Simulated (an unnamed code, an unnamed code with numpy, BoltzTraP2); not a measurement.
# Carriers in RbZnCl3 (invented, perovskite type), part 2 of 3

How do electrons and holes move in RbZnCl3 (invented, perovskite type)? Find the band edges, their curvature and the transport coefficients against doping.

unnamed code; DFT PBEsol, scalar-relativistic, plane waves, PAW.

So far, gap on the ground-state mesh (eV): step 2 (a first look on a coarse mesh) 1.08; step 3 (relaxing cell and atoms, k-mesh 6×6×6, smearing width 0.02 eV) 1.48. The relaxed cell has a = 4.900 Å (conventional setting).

## Step 5: Tight relaxation

The runs that follow take small differences, which need a base closer to rest than an ordinary relaxation gives.

The input, input.yaml:

```yaml
crystal:
  lattice:
    - [4.8997854078, 0.0, 0.0]
    - [0.0, 4.8997854078, 0.0]
    - [0.0, 0.0, 4.8997854078]
  atoms:
    - { symbol: Rb, position: [0.0, 0.0, 0.0] }
    - { symbol: Zn, position: [0.5, 0.5, 0.5] }
    - { symbol: Cl, position: [0.5, 0.5, 0.0] }
    - { symbol: Cl, position: [0.5, 0.0, 0.5] }
    - { symbol: Cl, position: [0.0, 0.5, 0.5] }
kpoints:
  mp_grid: { grid: [6, 6, 6] }
hamiltonian:
  xc: pbesol
scf:
  occupations: { method: fixed }
output:
  forces: true
  stress: true
  eigenvalues: true
relax:
  adjacent_minimum: "off"
  f_tol: 0.001
  max_steps: 60
  cell: { stress_tol: 0.01 }
```

On the command line:

```bash
> dft run input.yaml --threads 4 --pin off --max-ram 9216MiB --backend cpu --events-out ev --progress --plain --runs-dir out
```

Numbers of over 12 decimals in the logs are rounded to 6 here.

The log of the run:

```text
[...]
Crystal: 5 atoms, lattice volume = 117.634 Å³
Basis set: ecut = 420 eV, 2325 PW (Γ), exchange–correlation on 72×72×72 points (8 copies of the dense FFT grid, shifted against one another)
Bands: 26, of which v1, the nominal top of the filled ones, is band 21 counted from 1 (20 counted from 0)
Symmetry: 48 space group operations
[...]
k-points: 20 of 216
[...]
--- Relaxed structure (3 steps of the walk, 3 accepted, 1 SCFs on fresh bases) ---
[...]
cell:  # Å, volume = 117.5041 Å³
    - [4.897987, 0.0, 0]
    - [0.0, 4.897987, 0.0]
    - [0.0, 0.0, 4.897987]
  atoms:
    - { symbol: Rb, position: [0, 0, 0] }
    - { symbol: Zn, position: [0.500000, 0.500000, 0.500000] }
    - { symbol: Cl, position: [0.500000, 0.500000, 0] }
    - { symbol: Cl, position: [0.500000, 0, 0.500000] }
    - { symbol: Cl, position: [0, 0.500000, 0.500000] }
[key lines of the parts left out:]
SCF converged after 5 iterations
Free energy (F): -9687.511027 eV
Fermi energy:    3.514937 eV
P = ⅓ Tr σ = 0.0000 GPa (0.000 kbar)
```

Run time: 6.8 s. Hardware: 4 threads of Intel Xeon Platinum 8259CL at 2.50GHz (Skylake/Cascade Lake), shared host; peak memory 0.52 GiB; 24 s of CPU time.

Little changed from the start: no atom moved by 0.005 Å and no cell edge by 0.1 %.

This step gave:

```yaml
pressure: 4.41e-6 GPa
volume_per_atom: 23.50 Å³
gap_on_the_ground_state_mesh: 1.488 eV
direct_gap_on_the_ground_state_mesh: 1.935 eV
```

## Step 6: Band mesh and path

A mesh of 10×10×10 points at fixed density shows where the extrema lie and feeds the interpolation.

The input, input.yaml:

```yaml
crystal:
  lattice:
    - [4.8979871167, 0.0, 0.0]
    - [0.0, 4.8979871167, 0.0]
    - [0.0, 0.0, 4.8979871167]
  atoms:
    - { symbol: Rb, position: [0.0, 0.0, 0.0] }
    - { symbol: Zn, position: [0.5, 0.5, 0.5] }
    - { symbol: Cl, position: [0.5, 0.5, 0.0] }
    - { symbol: Cl, position: [0.5, 0.0, 0.5] }
    - { symbol: Cl, position: [0.0, 0.5, 0.5] }
kpoints:
  mp_grid: { grid: [6, 6, 6] }
  band_path:
    path:
      - [[0.0, 0.0, 0.0], [0.0, 0.5, 0.0], [0.5, 0.5, 0.0], [0.0, 0.0, 0.0], [0.5, 0.5, 0.5], [0.0, 0.5, 0.0]]
      - [[0.5, 0.5, 0.5], [0.5, 0.5, 0.0]]
    npoints: 8
hamiltonian:
  xc: pbesol
scf:
  occupations: { method: gaussian, width: 0.01 }
  n_extra_bands: 11
output:
  eigenvalues: true
  boltztrap: { nscf_kmesh: [10, 10, 10] }
checkpoint:
  read: start.run
  write: ck
  compress: false
  write_wavefunctions: false
  write_every: 100000
```

The log of the run:

```text
Warning: checkpoint.read: basis.xc_grid differs: saved 2, current 1 (points along each axis for each point of the dense box; where the key is left out runs that use forces, runs that use the stress, dielectric runs by a finite field, finite-displacement phonons, runs of phonons.displacement_patterns under a GGA or a meta-GGA, phonons by method: dfpt, dielectric runs by the response, runs on support functions, runs on [...]
[...]
Crystal: 5 atoms, lattice volume = 117.504 Å³
Basis set: ecut = 420 eV, 2301 PW (Γ)
Bands: 32, of which v1, the nominal top of the filled ones, is band 21 counted from 1 (20 counted from 0)
Symmetry: 48 space group operations
[...]
k-points: 20 of 216
[...]
SCF iter   3: F=-9687.511055 eV  HF=-9687.511055 eV  |F-HF|=9.28e-11  |Δ(HF+E_count)|=  3.64e-11  Δρ=4.28e-7  dr2=1.29e-10  ethr=1.00e-12  ⟨swp⟩=1.4  Hψ=1482  notcnv=0
SCF 1 converged in 3 iterations: F = -9687.511055 eV  dr2 = 1.29e-10
[...]
NSCF: frozen V_eff on 50 k-points
[...]
SCF converged after 3 iterations
Free energy (F): -9687.511055 eV
[...]
Internal energy: -9687.511055 eV  (E = F + TS)
E sigma→0 (E₀):  -9687.511055 eV
Fermi energy:    4.258847 eV
[...]
--- Band table (eV; the first three rows and the last of 20) ---
  k-point 0: bands = [... 17 lower, 2.6809, 3.0676, 3.0676, 3.0676, 5.0027, 9.2717, 10.1964, 10.1964, ... 7 higher]
  k-point 1: bands = [... 17 lower, 2.6332, 2.6785, 3.0041, 3.0041, 5.6709, 9.6764, 10.4602, 10.5410, ... 7 higher]
  k-point 2: bands = [... 17 lower, 2.5401, 2.5401, 2.8777, 2.8777, 7.0569, 10.6201, 11.1227, 11.3499, ... 7 higher]
  k-point 19: bands = [... 17 lower, 3.4744, 3.5149, 3.5149, 3.5149, 9.6811, 9.6811, 9.6811, 10.5900, ... 7 higher]
```

Run time: 5.3 s. Hardware: 4 threads; peak memory 0.5 GiB; 19 s of CPU time.

Numbers from this step:

| Quantity | Value |
| --- | --- |
| free energy | -9687.5111 eV |

The electronic bands at the labelled points (eV, zero at the Fermi level of the run; v1 is the highest filled band, c1 the lowest empty one):

| point | v4 | v3 | v2 | v1 | c1 | c2 | c3 |
| --- | --- | --- | --- | --- | --- | --- | --- |
| Γ | -1.58 | -1.19 | -1.19 | -1.19 | 0.74 | 5.01 | 5.94 |
| halfway | -1.67 | -1.67 | -1.32 | -1.32 | 2.07 | 5.86 | 6.50 |
| X | -1.76 | -1.76 | -1.45 | -1.45 | 3.77 | 6.82 | 7.39 |
| halfway | -1.84 | -1.67 | -1.23 | -1.13 | 4.29 | 7.04 | 7.59 |
| M | -1.92 | -1.92 | -0.80 | -0.77 | 5.72 | 6.60 | 6.60 |
| halfway | -1.76 | -1.49 | -1.46 | -1.02 | 2.83 | 6.48 | 6.97 |
| Γ | -1.58 | -1.19 | -1.19 | -1.19 | 0.74 | 5.01 | 5.94 |
| halfway | -2.12 | -1.19 | -1.05 | -1.05 | 3.34 | 6.62 | 7.22 |
| R | -0.78 | -0.74 | -0.74 | -0.74 | 5.42 | 5.42 | 5.42 |
| halfway | -1.38 | -1.27 | -1.12 | -1.05 | 4.60 | 6.51 | 7.20 |
| X | -1.76 | -1.76 | -1.45 | -1.45 | 3.77 | 6.82 | 7.39 |
| jump to R | -0.78 | -0.74 | -0.74 | -0.74 | 5.42 | 5.42 | 5.42 |
| halfway | -1.18 | -1.18 | -0.79 | -0.76 | 5.75 | 5.99 | 5.99 |
| M | -1.92 | -1.92 | -0.80 | -0.77 | 5.72 | 6.60 | 6.60 |

On this path the gap is indirect, 1.49 eV, with the valence top at R and the conduction bottom at Γ. The least direct gap is 1.94 eV.

## Step 7: Effective masses

The curvature is taken from levels at small steps around each extremum, in 13 directions and at two step lengths.

input.yaml, the sections that differ from step 6:

```yaml
kpoints:
  mp_grid: { grid: [6, 6, 6] }
output:
  eigenvalues: true
  eigenstates:
    kpoints:
      - [0.0, 0.0, 0.0]
      - [0.006236311, 0.0, 0.0]
      - [0.0, 0.006236311, 0.0]
      - [0.0, 0.0, 0.006236311]
      - [0.004409738, 0.004409738, 0.0]
      - [0.004409738, -0.004409738, 0.0]
      - [0.004409738, 0.0, 0.004409738]
      - [0.004409738, 0.0, -0.004409738]
      [... 98 more points cut here ...]
# crystal, hamiltonian, scf, checkpoint: as in step 6
```

The log of the run:

```text
[...]
Crystal: 5 atoms, lattice volume = 117.504 Å³
Basis set: ecut = 420 eV, 2301 PW (Γ)
Bands: 32, of which v1, the nominal top of the filled ones, is band 21 counted from 1 (20 counted from 0)
Symmetry: 48 space group operations
[...]
k-points: 20 of 216
[...]
SCF iter   3: F=-9687.511055 eV  HF=-9687.511055 eV  |F-HF|=9.28e-11  |Δ(HF+E_count)|=  3.64e-11  Δρ=4.28e-7  dr2=1.29e-10  ethr=1.00e-12  ⟨swp⟩=1.4  Hψ=1482  notcnv=0
SCF 1 converged in 3 iterations: F = -9687.511055 eV  dr2 = 1.29e-10
[...]
SCF converged after 3 iterations
Free energy (F): -9687.511055 eV
[...]
Internal energy: -9687.511055 eV  (E = F + TS)
E sigma→0 (E₀):  -9687.511055 eV
Fermi energy:    4.258847 eV
[...]
--- Band table (eV; the first three rows and the last of 20) ---
  k-point 0: bands = [... 17 lower, 2.6809, 3.0676, 3.0676, 3.0676, 5.0027, 9.2717, 10.1964, 10.1964, ... 7 higher]
  k-point 1: bands = [... 17 lower, 2.6332, 2.6785, 3.0041, 3.0041, 5.6709, 9.6764, 10.4602, 10.5410, ... 7 higher]
  k-point 2: bands = [... 17 lower, 2.5401, 2.5401, 2.8777, 2.8777, 7.0569, 10.6201, 11.1227, 11.3499, ... 7 higher]
  k-point 19: bands = [... 17 lower, 3.4744, 3.5149, 3.5149, 3.5149, 9.6811, 9.6811, 9.6811, 10.5900, ... 7 higher]
```

The job ended after 6.5 s (4 threads; peak memory 0.55 GiB).

This step gave:

```
gap                             : 1.488 eV
least direct gap at the extrema : 1.935 eV
```

Principal masses from central differences at 0.008 and 0.03 1/Å; none where several bands meet, where no mass tensor could be fitted or where the gap at the point is too small for a parabola. Band extrema:

| band | point | k1 | k2 | k3 | valleys in the zone | degeneracy | E - E_VBM (eV) | direct gap there (eV) | m1 (m_e) | m2 (m_e) | m3 (m_e) | DOS mass of one valley (m_e) | conductivity mass (m_e) | non-parabolicity (1/eV) |
| --- | --- | --- | --- | --- | --- | --- | --- | --- | --- | --- | --- | --- | --- | --- |
| conduction | Γ | 0 | 0 | 0 | 1 | 1 | 1.488 | 1.935 | 0.221 | 0.221 | 0.221 | 0.221 | 0.221 | - |
| valence | R | -0.5 | -0.5 | -0.5 | 1 | 3 | 0 | 6.166 | - | - | - | - | - | - |

Cartesian directions of the cell. Directional masses, by row:

| band | point | branch from the edge | offset from the edge (eV) | m along 100 (m_e) | m along 010 (m_e) | m along 001 (m_e) | m along 110 (m_e) | m along 101 (m_e) | m along 011 (m_e) | m along 111 (m_e) |
| --- | --- | --- | --- | --- | --- | --- | --- | --- | --- | --- |
| conduction | Γ | 1 | 0 | 0.221 | 0.221 | 0.221 | 0.221 | 0.221 | 0.221 | 0.221 |
| valence | R | 1 | 0 | 24.5 | 24.5 | 24.5 | 2.55 | 2.55 | 2.55 | 1.97 |
| valence | R | 2 | 0 | 0.776 | 0.776 | 0.776 | 1.07 | 1.07 | 1.07 | 1.02 |
| valence | R | 3 | 0 | 0.776 | 0.776 | 0.776 | 0.844 | 0.844 | 0.844 | 1.02 |

The band alignment (eV, zero at the valence-band maximum):

|  | energy (eV) |
| --- | --- |
| conduction Γ | 1.49 |
| valence R | 0.00 |
| valence R | 0.00 |
| valence R | 0.00 |

The refined gap is 1.488 eV, within a few meV of the value on the ground-state mesh. The valence top is threefold here, which spin–orbit coupling would split.

## Step 8: Transport from the interpolated bands

The bands are interpolated by star functions and summed on a fine mesh. With rigid bands and one relaxation time τ, the Seebeck coefficient is free of τ and the conductivities scale with it.

This step: DFT PBEsol, scalar-relativistic, plane waves, PAW (unnamed code with numpy post-processing).

This step gave:

| Quantity | Value |
| --- | --- |
| hole density-of-states mass at 300 K | 7.82 m_e, all valleys |
| electron density-of-states mass at 300 K | 0.221 m_e, all valleys; rough where light |
| gap used | 1.488 eV |

Rigid bands, constant relaxation time; rows that the mesh does not resolve are left out; x, y and z agree. Transport, by row, the first 40 of 45 rows:

| T (K) | doping (cm^-3, + holes) | mu - E_VBM (eV) | S x (uV/K) | sigma/tau x (1/(Ω m s)) | kappa_e/tau x (W/(m K s)) | S² sigma/tau x (W/(m K² s)) | R_H, B along z (cm³/C) | Lorenz number (1e-8 V²/K²) | conductivity mass (m_e) | minority/majority carriers | mean S with tau ~ 1/DOS (uV/K) |
| --- | --- | --- | --- | --- | --- | --- | --- | --- | --- | --- | --- |
| 300 | -1.00e21 | 2.668 | -8.6 | 7.31e19 | 5.23e14 | 5.37e9 | -0.00611 | 2.38 | 0.385 | 8.30e-46 | -3.7 |
| 300 | -3.00e20 | 2.096 | -19 | 2.72e19 | 1.95e14 | 9.77e9 | -0.0206 | 2.39 | 0.311 | 1.10e-35 | -13.7 |
| 300 | -1.00e20 | 1.805 | -34 | 1.03e19 | 7.44e13 | 1.18e10 | -0.0626 | 2.42 | 0.275 | 2.60e-30 | -18.6 |
| 300 | -3.00e19 | 1.636 | -69.7 | 3.41e18 | 2.31e13 | 1.66e10 | -0.208 | 2.26 | 0.248 | 5.90e-27 | -41.5 |
| 300 | -3.00e18 | 1.502 | -211.1 | 3.65e17 | 2.13e12 | 1.63e10 | -2.1 | 1.95 | 0.231 | 1.10e-23 | -168.8 |
| 300 | -1.00e18 | 1.466 | -299.4 | 1.23e17 | 6.98e11 | 1.10e10 | -6.3 | 1.9 | 0.23 | 1.30e-22 | -253.5 |
| 300 | -1.00e17 | 1.404 | -494.7 | 1.23e16 | 6.91e10 | 3.01e9 | -63.1 | 1.87 | 0.229 | 1.40e-20 | -447 |
| 300 | 1.00e17 | 0.2226 | 978.5 | 1.50e15 | 8.48e9 | 1.44e9 | 46.9 | 1.88 | 1.87 | 1.50e-20 | 920 |
| 300 | 1.00e18 | 0.1631 | 780.1 | 1.50e16 | 8.48e10 | 9.15e9 | 4.69 | 1.88 | 1.87 | 1.50e-22 | 721.6 |
| 300 | 3.00e18 | 0.1346 | 685.4 | 4.51e16 | 2.54e11 | 2.12e10 | 1.56 | 1.88 | 1.87 | 1.60e-23 | 627.1 |
| 300 | 1.00e19 | 0.1034 | 581.8 | 1.50e17 | 8.48e11 | 5.09e10 | 0.469 | 1.88 | 1.87 | 1.50e-24 | 523.7 |
| 300 | 3.00e19 | 0.0747 | 487.5 | 4.51e17 | 2.54e12 | 1.07e11 | 0.156 | 1.88 | 1.87 | 1.60e-25 | 430.2 |
| 300 | 1.00e20 | 0.0427 | 385 | 1.50e18 | 8.45e12 | 2.23e11 | 0.0468 | 1.87 | 1.88 | 1.40e-26 | 330.3 |
| 300 | 3.00e20 | 0.0116 | 293.6 | 4.50e18 | 2.52e13 | 3.88e11 | 0.0155 | 1.86 | 1.88 | 1.40e-27 | 245.8 |
| 300 | 1.00e21 | -0.0283 | 198.1 | 1.51e19 | 8.31e13 | 5.92e11 | 0.00463 | 1.84 | 1.87 | 8.90e-29 | 169.1 |
| 600 | -3.00e20 | 2.091 | -35.8 | 2.69e19 | 3.84e14 | 3.44e10 | -0.0207 | 2.38 | 0.315 | 1.50e-17 | -17.5 |
| 600 | -1.00e20 | 1.798 | -66.8 | 1.02e19 | 1.39e14 | 4.54e10 | -0.0625 | 2.27 | 0.277 | 1.30e-14 | -38.8 |
| 600 | -3.00e19 | 1.62 | -127 | 3.32e18 | 4.14e13 | 5.36e10 | -0.208 | 2.08 | 0.254 | 1.40e-12 | -85.6 |
| 600 | -1.00e19 | 1.524 | -203 | 1.15e18 | 1.34e13 | 4.73e10 | -0.627 | 1.95 | 0.246 | 2.60e-11 | -156.3 |
| 600 | -3.00e18 | 1.446 | -299.1 | 3.49e17 | 3.96e12 | 3.12e10 | -2.09 | 1.89 | 0.242 | 3.90e-10 | -249.7 |
| 600 | -1.00e18 | 1.385 | -391.4 | 1.17e17 | 1.31e12 | 1.79e10 | -6.28 | 1.87 | 0.241 | 3.90e-9 | -341 |
| 600 | -1.00e17 | 1.264 | -588.8 | 1.17e16 | 1.31e11 | 4.06e9 | -62.8 | 1.86 | 0.241 | 4.00e-7 | -537.8 |
| 600 | 1.00e17 | 0.5023 | 1050 | 1.54e15 | 1.35e10 | 1.69e9 | 45 | 1.46 | 1.84 | 4.10e-7 | 1025 |
| 600 | 1.00e18 | 0.3832 | 851.4 | 1.54e16 | 1.34e11 | 1.11e10 | 4.5 | 1.46 | 1.84 | 4.00e-9 | 828.5 |
| 600 | 3.00e18 | 0.3264 | 756.7 | 4.60e16 | 4.03e11 | 2.64e10 | 1.5 | 1.46 | 1.84 | 4.50e-10 | 733.9 |
| 600 | 1.00e19 | 0.2641 | 653 | 1.54e17 | 1.34e12 | 6.54e10 | 0.45 | 1.46 | 1.84 | 4.00e-11 | 630.2 |
| 600 | 3.00e19 | 0.2071 | 558.4 | 4.60e17 | 4.03e12 | 1.44e11 | 0.15 | 1.46 | 1.84 | 4.50e-12 | 535.7 |
| 600 | 1.00e20 | 0.1441 | 454.7 | 1.54e18 | 1.35e13 | 3.17e11 | 0.045 | 1.46 | 1.84 | 4.00e-13 | 432.6 |
| 600 | 3.00e20 | 0.0852 | 360.2 | 4.61e18 | 4.05e13 | 5.98e11 | 0.015 | 1.47 | 1.83 | 4.20e-14 | 339.7 |
| 600 | 1.00e21 | 0.0156 | 257 | 1.54e19 | 1.37e14 | 1.02e12 | 0.00447 | 1.48 | 1.83 | 3.30e-15 | 240.8 |
| 900 | -3.00e20 | 2.083 | -53.4 | 2.67e19 | 5.57e14 | 7.59e10 | -0.0208 | 2.32 | 0.317 | 2.10e-11 | -24.8 |
| 900 | -1.00e20 | 1.784 | -96.9 | 1.00e19 | 1.95e14 | 9.42e10 | -0.0626 | 2.16 | 0.281 | 3.00e-9 | -58.9 |
| 900 | -3.00e19 | 1.593 | -170.7 | 3.23e18 | 5.77e13 | 9.41e10 | -0.209 | 1.99 | 0.262 | 1.20e-7 | -123 |
| 900 | -1.00e19 | 1.475 | -254.2 | 1.10e18 | 1.89e13 | 7.14e10 | -0.628 | 1.9 | 0.255 | 1.60e-6 | -202.6 |
| 900 | -3.00e18 | 1.37 | -353.6 | 3.35e17 | 5.64e12 | 4.19e10 | -2.09 | 1.87 | 0.252 | 2.10e-5 | -300.4 |
| 900 | -1.00e18 | 1.281 | -446.9 | 1.12e17 | 1.89e12 | 2.24e10 | -6.28 | 1.87 | 0.252 | 2.00e-4 | -393.3 |
| 900 | -1.00e17 | 1.103 | -637.8 | 1.15e16 | 3.04e11 | 4.67e9 | -61.3 | 2.95 | 0.251 | 0.019 | -589.2 |
| 900 | 1.00e17 | 0.7964 | 819.3 | 1.76e15 | 7.63e11 | 1.18e9 | -18 | 48.3 | 1.64 | 0.019 | -855.9 |
| 900 | 1.00e18 | 0.6193 | 879.9 | 1.51e16 | 2.62e11 | 1.17e10 | 4.28 | 1.93 | 1.87 | 2.00e-4 | 444.7 |
| 900 | 3.00e18 | 0.5341 | 788 | 4.51e16 | 5.54e11 | 2.80e10 | 1.45 | 1.37 | 1.87 | 2.20e-5 | 714.5 |

Mean of the diagonal. The Seebeck coefficient by p-type doping:

| p-type doping (cm^-3) | 300 K (μV/K) | 600 K (μV/K) | 900 K (μV/K) |
| --- | --- | --- | --- |
| 1.0e17 | 978 | 1050 | 819 |
| 1.0e18 | 780 | 851 | 880 |
| 3.0e18 | 685 | 757 | 788 |
| 1.0e19 | 582 | 653 | 684 |
| 3.0e19 | 488 | 558 | 590 |
| 1.0e20 | 385 | 455 | 486 |
| 3.0e20 | 294 | 360 | 391 |
| 1.0e21 | 198 | 257 | 287 |

The density of states has structure finer than the step of the table below, so its rows give means over 0.1 eV, whole bins alone (the curve runs from -1.5 to 2.98 eV). Peaks (eV: height): -1.26: 6.83, -1.00: 9.74, -0.46: 9.90.

Density of states against energy, zero at the valence-band maximum; means over each step:

| energy (eV) | density of states (states/eV/cell) |
| --- | --- |
| -1.4 | 4.79 |
| -1.3 | 5.95 |
| -1.2 | 4.15 |
| -1.1 | 6.52 |
| -1.0 | 8.69 |
| -0.9 | 6.05 |
| -0.8 | 6.98 |
| -0.7 | 8.33 |
| -0.6 | 8.52 |
| -0.5 | 9.15 |
| -0.4 | 8.53 |
| -0.3 | 6.87 |
| -0.2 | 6.51 |
| -0.1 | 6.15 |
| 0.0 | 1.39 |
| 0.1 | 0 |
| 0.2 | 0 |
| 0.3 | 0 |
| 0.4 | 0 |
| 0.5 | 0 |
| 0.6 | 0 |
| 0.7 | 0 |
| 0.8 | 0 |
| 0.9 | 0 |
| 1.0 | 0 |
| 1.1 | 0 |
| 1.2 | 0 |
| 1.3 | 0 |
| 1.4 | 0 |
| 1.5 | 0.00915 |
| 1.6 | 0.0301 |
| 1.7 | 0.0442 |
| 1.8 | 0.0632 |
| 1.9 | 0.0746 |
| 2.0 | 0.0863 |
| 2.1 | 0.101 |
| 2.2 | 0.117 |
| 2.3 | 0.132 |
| 2.4 | 0.141 |
| 2.5 | 0.165 |
| 2.6 | 0.174 |
| 2.7 | 0.196 |
| 2.8 | 0.210 |
| 2.9 | 0.231 |

Settings: bands on 10×10×10 points, 416 star functions (5 a point), sums on 70×70×70; no shift of the gap.

The thermal density-of-states mass of electrons, 0.22 mₑ, agrees with 0.22 mₑ from the curvature and the valley count.

(Part 2 of 3 ends here.)

[Launcher and loader lines and one remark on files are left out of these logs.]

[Logs are printed without paths, hosts, clocks, repeated set-up lines and the standing remarks that a program may print on its own settings, such as how far it seeks lower states.]

[Hosts, paths, dates, database ids (printed as entryN), source tags and the programs' standing remarks are cut or masked in the printed files.]
